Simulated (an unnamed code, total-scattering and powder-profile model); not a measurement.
# K2RbRh: G(r) from the structure

Space group P4/mbm (no. 127), a = 7.8562 Å, c = 5.4638 Å.

```
site  atom    x    y    z
  2d    Rh    0  1/2    0
  2a    Rb    0    0    0
  4h     K  1/3  1/6  1/2
```

A made-up structure: cell and coordinates come from a PBE relaxation of a made-up starting structure.

G(r) = 4πr[ρ(r) − ρ₀] is calculated in real space: each pair gives a Gaussian of variance (Ui + Uj)(1 − δ₂/r² + Qbroad²r²) and weight bi bj/⟨b⟩², damped by exp(−(Qdamp r)²/2) and cut at Qmax. Settings: X-ray weights (bi = Z), Uiso Rh 0.0093, Rb 0.0125, K 0.0132 Å², Qmax 30 Å⁻¹, Qdamp 0.06 Å⁻¹, Qbroad 0.01 Å⁻¹, δ₂ 1 Å², r up to 20.0 Å.

Predict G(r) up to 20 Å.

| maximum (Å) | G (Å⁻²) | heaviest pairs near it |
| --- | --- | --- |
| 3.30 | 0.6 | Rh–K 3.300 Å, 4 per Rh on average |
| 3.96 | 3.5 | Rh–Rb 3.928 Å, 4 per Rh on average; Rb–K 4.004 Å, 8 per Rb on average |

Weights bi bj/⟨b⟩² an atom pair: Rh–Rh 2.25, Rh–Rb 1.85, Rh–K 0.95, Rb–Rb 1.52, Rb–K 0.78, K–K 0.40.

Maxima of clear prominence from the shortest distance on, r in Å (G in Å⁻²): 3.30 (0.6), 3.96 (3.5), 4.59 (-0.2), 5.52 (1.2), 6.71 (1.7), 7.81 (2.7), 8.78 (1.4), 9.62 (1.5), 10.34 (1.1), 10.99 (0.6), 11.65 (0.6), 12.37 (2.3), 13.51 (2.6), 14.07 (1.3), 15.18 (0.1), 16.60 (1.4), 17.33 (0.8), 17.91 (-0.1), 18.49 (0.6), 19.62 (0.9).

r (Å), G (Å⁻²) and a bar from the least value:
```
     0.90      -0.27 #########
     1.10      -0.33 ########
     1.20      -0.36 ########
     1.40      -0.42 ########
     1.50      -0.45 #######
     1.70      -0.50 #######
     1.80      -0.53 #######
     2.00      -0.59 #######
     2.20      -0.65 ######
     2.30      -0.68 ######
     2.50      -0.74 ######
     2.60      -0.77 #####
     2.80      -0.82 #####
     3.00      -0.71 ######
     3.10      -0.32 ########
     3.30       0.61 ##############
     3.40       0.27 ############
     3.60      -0.51 #######
     3.70       0.10 ###########
     3.90       3.14 ##############################
     4.10       2.13 ########################
     4.20       0.55 ##############
     4.40      -0.64 ######
     4.50      -0.40 ########
     4.70      -0.48 #######
     4.80      -0.94 ####
     5.00      -1.39 ##
     5.20      -1.18 ###
     5.30      -0.56 #######
     5.50       1.19 ##################
     5.60       0.90 ################
     5.80      -0.64 ######
     6.00      -0.38 ########
     6.10      -0.41 ########
     6.30      -0.52 #######
     6.40      -0.02 ##########
     6.60       1.30 ##################
     6.70       1.72 #####################
     6.90       0.20 ############
     7.10      -0.67 ######
     7.20      -0.50 #######
     7.40      -0.63 ######
     7.50      -0.33 ########
     7.70       1.86 ######################
     7.90       1.96 #######################
     8.00       0.30 ############
     8.20      -1.62 
     8.30      -1.64 
     8.50      -1.02 ####
     8.60      -0.15 #########
     8.80       1.34 ###################
     9.00      -0.56 #######
     9.10      -1.40 #
     9.30      -1.41 #
     9.40      -0.49 #######
     9.60       1.52 ####################
     9.70       1.21 ##################
     9.90      -0.10 ##########
    10.10      -0.25 #########
    10.20       0.32 ############
    10.40       0.94 ################
    10.50       0.13 ###########
    10.70      -0.65 ######
    10.90       0.37 #############
    11.00       0.59 ##############
    11.20      -0.50 #######
    11.30      -1.16 ###
    11.50      -0.29 ########
    11.60       0.51 #############
    11.80      -0.11 ##########
```

Partial contributions at the maxima (each with its share of the baseline):

```csv
r (Å),Rh-Rh,Rh-Rb,Rh-K,Rb-Rb,Rb-K,K-K
3.30,-0.1,-0.2,1.3,-0.1,-0.2,-0.1
4.00,-0.2,2.0,-0.3,-0.1,1.7,0.2
4.60,-0.2,-0.3,0.8,-0.1,-0.3,-0.1
5.50,1.4,-0.4,-0.4,0.8,-0.3,0.0
6.70,-0.3,2.3,0.0,-0.2,-0.4,0.3
7.80,1.9,-0.5,0.0,1.1,-0.1,0.2
8.80,-0.3,1.4,-0.3,-0.2,1.0,-0.2
9.60,0.8,-0.6,0.7,0.4,-0.1,0.3
10.30,-0.4,2.5,-0.2,-0.2,-0.4,-0.2
11.00,0.2,-0.6,0.2,0.1,0.7,0.0
11.70,-0.4,1.1,-0.1,-0.3,0.0,0.2
12.40,1.7,-0.6,0.3,1.0,-0.1,0.1
```

Cost of the run (unnamed code, cell relaxation, PBE, K2RbRh, 8 atoms, k-mesh 4×4×5, cutoff 420 eV): 17 s of wall time on 4 threads of Arm Neoverse V2, shared host.

[Logs are printed without paths, hosts, clocks, repeated set-up lines and the standing remarks that a program may print on its own settings, such as how far it seeks lower states.]

[A formula made up here can match a known compound.]
